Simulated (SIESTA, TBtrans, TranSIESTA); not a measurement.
# Green-function transport: two Ir(100) faces with their outer planes 2.6 Å apart, first of a series

Aim: the trend of the conductance over a series that starts from two Ir(100) faces with their outer planes 2.6 Å apart. The current runs along the third cell vector; the first and last atoms are layers of the leads.

Method: LDA, numerical atomic orbitals (SZP), PseudoDojo norm-conserving files converted to PSML; Green functions with half-infinite leads, in the first sound run; inputs show where later runs differ, in SIESTA 5.4.2, TranSIESTA 5.4.2 and TBtrans 5.4.2.

### Step 1. Starting point

The cell holds 12 atoms: 12 Ir. Its edges and angles: a = 2.737 Å, b = 2.737 Å, c = 23.885 Å, α = 90.0°, β = 90.0°, γ = 90.0°. Regions: left electrode layer, 4 atoms (4 Ir); scattering region, 4 atoms (4 Ir); right electrode layer, 4 atoms (4 Ir). The structure's axis is c.

Coordinates:

```
Ir
1.0
     2.73650    0.00000    0.00000
     0.00000    2.73650    0.00000
     0.00000    0.00000   23.88500
Ir
12
Direct
  0.00000 0.00000 0.04051
  0.50000 0.50000 0.12152
  0.00000 0.00000 0.20253
  0.50000 0.50000 0.28355
  0.00000 0.00000 0.36456
  0.50000 0.50000 0.44557
  0.00000 0.00000 0.55443
  0.50000 0.50000 0.63544
  0.00000 0.00000 0.71645
  0.50000 0.50000 0.79747
  0.00000 0.00000 0.87848
  0.50000 0.50000 0.95949
```

### Step 2. One principal layer of the lead

First the electrode alone: a periodic run of one principal layer, saved for the self-energies. Its Fermi level is the reference for all that follows.

Input file ELEC.fdf:

```
SystemLabel ELEC
NumberOfAtoms 4
NumberOfSpecies 1
%block ChemicalSpeciesLabel
  1 77 Ir
%endblock ChemicalSpeciesLabel
LatticeConstant 1.0 Ang
%block LatticeVectors
  2.736503 0.000000 0.000000
  0.000000 2.736503 0.000000
  0.000000 0.000000 7.740000
%endblock LatticeVectors
AtomicCoordinatesFormat Ang
%block AtomicCoordinatesAndAtomicSpecies
  0.000000 0.000000 0.967500 1
  1.368252 1.368252 2.902500 1
  0.000000 0.000000 4.837500 1
  1.368252 1.368252 6.772500 1
%endblock AtomicCoordinatesAndAtomicSpecies
XC.Functional LDA
XC.Authors PW92
PAO.BasisSize SZP
PAO.EnergyShift 0.01 Ry
PAO.SplitNorm 0.15
Mesh.Cutoff 300 Ry
ElectronicTemperature 300 K
Spin non-polarized
MaxSCFIterations 200
SCF.MustConverge true
SCF.DM.Tolerance 0.0001
SCF.H.Tolerance 0.001 eV
SCF.Mixer.Method Pulay
SCF.Mixer.Weight 0.05
SCF.Mixer.History 10
WriteMullikenPop 1
%block kgrid.MonkhorstPack
  10 0 0 0.0
  0 10 0 0.0
  0 0 12 0.0
%endblock kgrid.MonkhorstPack
Diag.ParallelOverK true
TS.HS.Save true
TS.DE.Save true
```

On the command line:

```sh
> OMP_NUM_THREADS=1 mpirun -n 4 siesta ELEC.fdf > s0.lead.out
```

Output:

```text
[set-up: chosen lines alone; mixer, timer, moment and ruler lines and repeats of a warning are left out throughout]
                           *  WELCOME TO SIESTA  *
reinit: Reading from file ELEC.fdf
reinit: System Label: ELEC
Semicore shell(s) with  8 electrons included in the valence for Ir
%block PAO.Basis                 # Define Basis set
# WARNING: This information might be incomplete!
Ir                    5                    # Species label, number of l-shells
 n=5   0   1                         # n, l, Nzeta
   2.552
   1.000
 n=6   0   1                         # n, l, Nzeta
   5.784
   1.000
 n=5   1   1                         # n, l, Nzeta
   3.009
   1.000
 n=6   1   1                         # n, l, Nzeta
   5.784
   1.000
 n=5   2   1                         # n, l, Nzeta
   4.830
   1.000
%endblock PAO.Basis
siesta: System type = bulk
initatomlists: Number of atoms, orbitals, and projectors:      4    52   128
redata: Spin configuration                          = none
redata: Mesh Cutoff                                 =   300.0000 Ry
redata: Max. number of SCF Iter                     =      200
Total number of electrons:    68.000000
siesta: k-grid: Number of k-points = 660
Attempting to read DM from file... Failed...
InitMesh: MESH = 30 x 30 x 90 = 81000
InitMesh: Mesh cutoff (required, used) =   300.000   332.164 Ry
[...]
iscf     Eharris(eV)        E_KS(eV)     FreeEng(eV)     dDmax    Ef(eV) dHmax(eV)
   scf:    1   -12543.829681   -12502.207131   -12502.213180  1.862854  1.198727  6.904057
   scf:    2   -12502.994384   -12502.603107   -12502.609117  0.009637  1.045242  6.408897
   scf:    3   -12506.723765   -12505.122390   -12505.130200  0.109070 -0.921553  0.154782
   scf:    4   -12505.094772   -12505.109338   -12505.117223  0.004896 -0.999435  0.362873
   scf:    5   -12505.139305   -12505.128176   -12505.136129  0.010582 -0.818380  0.056839
   scf:    6   -12505.128588   -12505.128397   -12505.136346  0.000681 -0.829851  0.025688
   scf:    7   -12505.128480   -12505.128445   -12505.136391  0.000422 -0.839034  0.001663
   scf:    8   -12505.128445   -12505.128445   -12505.136391  0.000014 -0.838731  0.002482
   scf:    9   -12505.128446   -12505.128445   -12505.136391  0.000020 -0.839114  0.001419
   scf:   10   -12505.128445   -12505.128445   -12505.136392  0.000033 -0.839610  0.000079
SCF Convergence by DM+H criterion
max |DM_out - DM_in|         :     0.0000334657
max |H_out - H_in|      (eV) :     0.0000787184
SCF cycle converged after 10 iterations
[...]
siesta: E_KS(eV) =           -12505.1284
[...]
Max    0.005570    constrained
[...]
siesta: Final energy (eV):
siesta:  Band Struct. =   -2135.642671
siesta:       Kinetic =    3519.084809
siesta:       Hartree =    1651.233013
siesta:         Edftu =       0.000000
siesta:       Eso     =       0.000000
siesta:    Ext. field =       0.000000
siesta:         Exch. =   -2128.580515
siesta:         Corr. =    -192.051248
siesta:     Bulk bias =       0.000000
siesta:   Exch.-corr. =   -2320.631763
siesta:  Ion-electron =   -7260.512534
siesta:       Ion-ion =   -8094.301970
siesta:       Ekinion =       0.000000
siesta: D3 dispersion =       0.000000
siesta:         Total =  -12505.128445
siesta:         Fermi =      -0.839610
[...]
WARNING: BASIS_ENTHALPY and BASIS_HARRIS_ENTHALPY files are deprecated. They will be removed in future releases.
[...]
Mulliken Atomic Populations:
Atom #   charge [q] valence [e]  Species
     1     0.000000   17.000000  Ir
     2    -0.000000   17.000000  Ir
     3     0.000000   17.000000  Ir
     4    -0.000000   17.000000  Ir
--------------------
 Total     0.000000
[...]
Job completed
Job completed
```

It took 6.5 s on 4 MPI ranks of Arm Neoverse V2, shared host; peak memory 0.64 GiB.

Numbers from this step:

```
free energy                                    : -12505.1364 eV
Fermi energy                                   : -0.8396 eV
orbitals                                       : 52
largest coupling past the next principal layer : 0 eV
```

SIESTA lists orbital radii in bohr. The longest on the lead's atoms, 5.78 bohr, is 3.06 Å, so two such orbitals overlap up to 6.12 Å; the nearest atoms of layers two apart are 9.87 Å apart. The projectors of the pseudopotentials let the Hamiltonian reach a little farther than the overlap.

A principal layer may touch only the next one. The stored Hamiltonian has no element past the next layer.

### Step 3. The junction at zero bias, case gap 2.6 Å

This step: LDA, numerical atomic orbitals (SZP), PseudoDojo norm-conserving files converted to PSML; open system by non-equilibrium Green functions (TranSIESTA 5.4.2).

Now the junction itself. A periodic cycle gives a start, then the density is found from Green functions with open boundaries, summed on a complex contour that starts below the deepest valence shell.

Input file DEV.fdf:

```
SystemLabel DEV
NumberOfAtoms 12
NumberOfSpecies 1
%block ChemicalSpeciesLabel
  1 77 Ir
%endblock ChemicalSpeciesLabel
LatticeConstant 1.0 Ang
%block LatticeVectors
  2.736503 0.000000 0.000000
  0.000000 2.736503 0.000000
  0.000000 0.000000 23.885000
%endblock LatticeVectors
AtomicCoordinatesFormat Ang
%block AtomicCoordinatesAndAtomicSpecies
  0.000000 0.000000 0.967500 1
  1.368252 1.368252 2.902500 1
  0.000000 0.000000 4.837500 1
  1.368252 1.368252 6.772500 1
  0.000000 0.000000 8.707500 1
  1.368252 1.368252 10.642500 1
  0.000000 0.000000 13.242500 1
  1.368252 1.368252 15.177500 1
  0.000000 0.000000 17.112500 1
  1.368252 1.368252 19.047500 1
  0.000000 0.000000 20.982500 1
  1.368252 1.368252 22.917500 1
%endblock AtomicCoordinatesAndAtomicSpecies
XC.Functional LDA
XC.Authors PW92
PAO.BasisSize SZP
PAO.EnergyShift 0.01 Ry
PAO.SplitNorm 0.15
Mesh.Cutoff 300 Ry
ElectronicTemperature 300 K
Spin non-polarized
MaxSCFIterations 200
SCF.MustConverge true
SCF.DM.Tolerance 0.002
SCF.H.Tolerance 0.03 eV
TS.SCF.DM.Tolerance 0.0001
TS.SCF.H.Tolerance 2.205e-04 Ry
SCF.Mixer.Method Pulay
SCF.Mixer.Weight 0.05
SCF.Mixer.History 10
WriteMullikenPop 1
%block kgrid.MonkhorstPack
  10 0 0 0.0
  0 10 0 0.0
  0 0 2 0.0
%endblock kgrid.MonkhorstPack
%block TS.Elecs
  Left
  Right
%endblock TS.Elecs
%block TS.Elec.Left
  HS ELEC.TSHS
  DM-init bulk
  chemical-potential Left
  semi-inf-direction -A3
  electrode-position 1
  bulk true
  Eta 0.0001 eV
  Out-of-core true
  tbt.Out-of-core false
%endblock TS.Elec.Left
%block TS.Elec.Right
  HS ELEC.TSHS
  DM-init bulk
  chemical-potential Right
  semi-inf-direction +A3
  electrode-position end -1
  bulk true
  Eta 0.0001 eV
  Out-of-core true
  tbt.Out-of-core false
%endblock TS.Elec.Right
%block TS.ChemPots
  Left
  Right
%endblock TS.ChemPots
%block TS.ChemPot.Left
  mu V/2
  contour.eq
    begin
      C-Left
      T-Left
    end
%endblock TS.ChemPot.Left
%block TS.Contour.C-Left
  part circle
  from -120.0 eV + V/2 to -10 kT + V/2
  points 40
  method g-legendre
%endblock TS.Contour.C-Left
%block TS.Contour.T-Left
  part tail
  from prev to inf
  points 10
  method g-fermi
%endblock TS.Contour.T-Left
%block TS.ChemPot.Right
  mu -V/2
  contour.eq
    begin
      C-Right
      T-Right
    end
%endblock TS.ChemPot.Right
%block TS.Contour.C-Right
  part circle
  from -120.0 eV - V/2 to -10 kT - V/2
  points 40
  method g-legendre
%endblock TS.Contour.C-Right
%block TS.Contour.T-Right
  part tail
  from prev to inf
  points 10
  method g-fermi
%endblock TS.Contour.T-Right
TS.Elecs.Neglect.Principal true
TS.Contours.Eq.Pole 2.5 eV
%block TS.Contours.nEq
  neq
%endblock TS.Contours.nEq
%block TS.Contour.nEq.neq
  part line
  from -|V|/2 - 5 kT to |V|/2 + 5 kT
  delta 0.02 eV
  method mid-rule
%endblock TS.Contour.nEq.neq
Diag.ParallelOverK true
SaveElectrostaticPotential true
DM.UseSaveDM true
SolutionMethod transiesta
TS.Voltage 0 eV
TS.SCF.dQ.Converge false
TS.Contours.nEq.Eta 0.005 eV
```

On the command line:

```sh
> OMP_NUM_THREADS=1 mpirun -n 4 siesta DEV.fdf > s0.scf0.out
```

Output:

```text
[set-up: chosen lines alone; mixer, timer, moment and ruler lines and repeats of a warning are left out throughout]
                           *  WELCOME TO SIESTA  *
reinit: Reading from file DEV.fdf
reinit: System Label: DEV
Semicore shell(s) with  8 electrons included in the valence for Ir
# WARNING: This information might be incomplete!
siesta: System type = bulk
initatomlists: Number of atoms, orbitals, and projectors:     12   156   384
redata: Spin configuration                          = none
redata: Mesh Cutoff                                 =   300.0000 Ry
redata: Max. number of SCF Iter                     =      200
Total number of electrons:   204.000000
siesta: k-grid: Number of k-points = 116
Electrode: Left has very few k-points in the semi-infinite direction, at least 20 is recommended.
ts: Voltage                                         =    0.0000 Volts
ts: Electronic temperature                          =  300.000000 K
ts: Solution method                                 =    BTD
ts:           >> Electrodes <<
ts: >> Left
ts:   Semi-infinite direction for electrode         = negative wrt. E3
ts:   Chemical shift                                =    0.000000 eV
ts:   Electronic temperature                        =  300.000000 K
ts:   Bulk H, S in electrode region                 =    T
ts: >> Right
ts:   Semi-infinite direction for electrode         = positive wrt. E3
ts:   Chemical shift                                =    0.000000 eV
ts:   Electronic temperature                        =  300.000000 K
ts:   Bulk H, S in electrode region                 =    T
ts:            >> Residual contour <<
ts:    Number of poles                              =   16
ts:          >> Equilibrium contour <<
 Left principal cell is perfect!
 Right principal cell is perfect!
Attempting to read DM, EDM from TSDE file... Failed...
Attempting to read DM from file... Failed...
transiesta: Initialization run using siesta
InitMesh: MESH = 30 x 30 x 250 = 225000
InitMesh: Mesh cutoff (required, used) =   300.000   302.783 Ry
[...]
iscf     Eharris(eV)        E_KS(eV)     FreeEng(eV)     dDmax    Ef(eV) dHmax(eV)
   scf:    1   -37536.443799   -37472.897386   -37472.917114  1.862903  1.069700 72.288486
   scf:    2   -32768.574640   -36051.945681   -36051.978174  0.857201  2.335734578.257416
   scf:    3   -37814.484008   -37475.659970   -37475.688717  0.582465  1.090661 82.712974
   scf:    4   -37509.240759   -37505.645663   -37505.670485  0.115527  0.963886 15.249461
   scf:    5   -37503.829201   -37505.260947   -37505.287244  0.019402  0.776549 28.684214
   scf:    6   -37510.884324   -37511.091041   -37511.115285  0.114322 -0.629178 10.894995
   scf:    7   -37439.523632   -37491.695397   -37491.725518  0.136269 -1.329782 62.523635
   scf:    8   -37503.470897   -37497.838646   -37497.868319  0.019985 -1.349987 52.466992
   scf:    9   -37512.426822   -37505.843606   -37505.872249  0.035475 -1.385597 36.547670
   scf:   10   -37505.834904   -37512.164821   -37512.191863  0.118823 -1.504255  5.757994
   scf:   11   -37458.532107   -37493.783266   -37493.808852  0.058047 -1.654224 64.182211
   scf:   12   -37503.178730   -37498.924749   -37498.949808  0.032857 -1.630292 56.603234
   scf:   13   -37508.398905   -37503.922904   -37503.947897  0.013175 -1.606744 45.790956
   scf:   14   -37503.865652   -37512.358590   -37512.386198  0.072201 -1.471654 15.579032
   scf:   15   -37513.758793   -37513.411258   -37513.437676  0.017923 -1.485450  3.078719
   scf:   16   -37513.457118   -37513.452950   -37513.479165  0.003182 -1.493466  0.157782
   scf:   17   -37513.337508   -37513.415953   -37513.442032  0.004687 -1.490496  2.836985
   scf:   18   -37513.446043   -37513.453106   -37513.479363  0.004423 -1.485637  0.281067
   scf:   19   -37513.453554   -37513.453547   -37513.479778  0.000463 -1.487485  0.016038
SCF Convergence by DM+H criterion
max |DM_out - DM_in|         :     0.0004633732
max |H_out - H_in|      (eV) :     0.0160375015
SCF cycle converged after 19 iterations
[...]
*  WELCOME TO TRANSIESTA  *
[...]
transiesta: Initializing bulk DM in electrodes.
[...]
transiesta: Charge distribution, target =    204.00000
Total charge                  [Q]  :    203.97282
Device                        [D]  :     66.94636
Left                          [E1] :    66.95817
Left                 / device [C1] :     1.03414
Right                         [E2] :    66.95817
Right                / device [C2] :     1.03414
Other                         [O]  :      1.04183
Excess charge                [dQ]  : -2.71849E-02
ts-q:         D        E1        C1        E2        C2         dQ
ts-q:    66.890    66.958     1.029    66.958     1.029 -0.932E-01
[...]
iscf     Eharris(eV)        E_KS(eV)     FreeEng(eV)     dDmax    Ef(eV) dHmax(eV)
ts-scf:    1   -45815.731447   -45816.233575   -45816.233575  0.010696 -1.487485  3.322267
ts-q:    67.597    66.958     1.041    66.958     1.041  0.638E+00
ts-scf:    2   -45796.150503   -45813.564926   -45813.564926  0.058570 -1.487485 30.142404
ts-q:    66.938    66.958     1.033    66.958     1.033 -0.384E-01
ts-scf:    3   -45814.016791   -45816.521835   -45816.521835  0.057344 -1.487485  1.533413
ts-q:    66.960    66.958     1.034    66.958     1.034 -0.132E-01
ts-scf:    4   -45816.720719   -45816.617635   -45816.617635  0.003405 -1.487485  0.521957
ts-q:    66.965    66.958     1.035    66.958     1.035 -0.718E-02
ts-scf:    5   -45816.692218   -45816.654232   -45816.654232  0.001317 -1.487485  0.155152
ts-q:    66.958    66.958     1.039    66.958     1.039 -0.513E-02
ts-scf:    6   -45816.985925   -45816.819787   -45816.819787  0.002030 -1.487485  0.139149
ts-q:    66.972    66.958     1.040    66.958     1.040  0.918E-02
ts-scf:    7   -45816.896105   -45816.857525   -45816.857525  0.002088 -1.487485  0.598698
ts-q:    66.953    66.958     1.039    66.958     1.039 -0.108E-01
ts-scf:    8   -45816.754827   -45816.815361   -45816.815361  0.002356 -1.487485  0.427202
ts-q:    66.957    66.958     1.039    66.958     1.039 -0.633E-02
ts-scf:    9   -45816.840273   -45816.826666   -45816.826666  0.000488 -1.487485  0.199233
ts-q:    66.961    66.958     1.039    66.958     1.039 -0.267E-02
ts-scf:   10   -45816.854704   -45816.839858   -45816.839858  0.000447 -1.487485  0.014792
mix: Pulay -- inversion failed, > SVD [rank/size] 5 / 9
ts-q:    66.961    66.958     1.039    66.958     1.039 -0.244E-02
ts-scf:   11   -45816.839085   -45816.839414   -45816.839414  0.000040 -1.487485  0.001305
SCF Convergence by DM+H criterion
max |DM_out - DM_in|         :     0.0000399945
max |H_out - H_in|      (eV) :     0.0013047439
     Q(TS) - Q(dev)          :    -0.0024394462
SCF cycle converged after 11 iterations
[...]
siesta: E_KS(eV) =           -37513.3260
[...]
Max    1.062375    constrained
[...]
Max    1.062375    constrained
[...]
transiesta: Charge distribution, target =    204.00000
Total charge                  [Q]  :    203.99756
Device                        [D]  :     66.96078
Left                          [E1] :    66.95817
Left                 / device [C1] :     1.03930
Right                         [E2] :    66.95817
Right                / device [C2] :     1.03930
Other                         [O]  :      1.04183
Excess charge                [dQ]  : -2.43945E-03
[...]
siesta: Final energy (eV):
siesta:  Band Struct. =   -6518.884630
siesta:       Kinetic =   10551.733861
siesta:       Hartree =    5702.311345
siesta:         Edftu =       0.000000
siesta:       Eso     =       0.000000
siesta:    Ext. field =       0.000000
siesta:         Exch. =   -6381.961133
siesta:         Corr. =    -575.872201
siesta:     Bulk bias =       0.000000
siesta:   Exch.-corr. =   -6957.833333
siesta:  Ion-electron =  -23390.431676
siesta:       Ion-ion =  -23419.106182
siesta:       Ekinion =       0.000000
siesta: D3 dispersion =       0.000000
siesta:         Total =  -37513.325985
ts:         E-dN  =       0.000000
ts:     Band Stru =   -2162.102813
ts:       Kinetic =    3527.430050
ts:      Ion-elec =  -24669.641294
ts:         Total =  -45816.839414
siesta:         Fermi =      -1.487485
siesta: Atomic forces (eV/Ang):
siesta:      1    0.000004    0.000004   -0.000113
siesta:      2   -0.000002   -0.000002    0.012172
siesta:      3    0.000004    0.000004   -0.067668
siesta:      4   -0.000002   -0.000002   -0.196955
siesta:      5    0.000004    0.000004    1.062375
siesta:      6   -0.000000   -0.000000    0.657276
siesta:      7    0.000002    0.000002   -0.657286
siesta:      8   -0.000002   -0.000002   -1.062370
siesta:      9    0.000004    0.000004    0.196949
siesta:     10   -0.000002   -0.000002    0.067670
siesta:     11    0.000004    0.000004   -0.012167
siesta:     12   -0.000002   -0.000002    0.000116
siesta: ----------------------------------------
siesta:    Tot    0.000013    0.000013    0.000000
[...]
WARNING: BASIS_ENTHALPY and BASIS_HARRIS_ENTHALPY files are deprecated. They will be removed in future releases.
[...]
Mulliken Atomic Populations:
Atom #   charge [q] valence [e]  Species
     1     0.000000   17.000000  Ir
     2    -0.000000   17.000000  Ir
     3     0.000170   16.999830  Ir
     4     0.001092   16.998908  Ir
     5    -0.076018   17.076018  Ir
     6     0.075976   16.924024  Ir
     7     0.075975   16.924025  Ir
     8    -0.076018   17.076018  Ir
     9     0.001092   16.998908  Ir
    10     0.000170   16.999830  Ir
    11     0.000000   17.000000  Ir
    12    -0.000000   17.000000  Ir
--------------------
 Total     0.002439
[...]
Job completed
Job completed
```

Elapsed: 40 s, on 4 MPI ranks; peak memory 0.74 GiB.

Numbers from this step:

- orbitals: 156
- excess charge of the open region: -0.00244 e

The open region is not held to a fixed charge; it ends 0.0024 electron under neutrality, which is small.

(Part 1 of 3 ends here.)

[Logs are printed without paths, hosts, clocks, repeated set-up lines and the standing remarks that a program may print on its own settings, such as how far it seeks lower states.]

[Hosts, paths, dates, database ids (printed as entryN), source tags and the programs' standing remarks are cut or masked in the printed files.]

[The hand estimate by Mott's formula is printed only where it lies within 25 % of the full integral.]
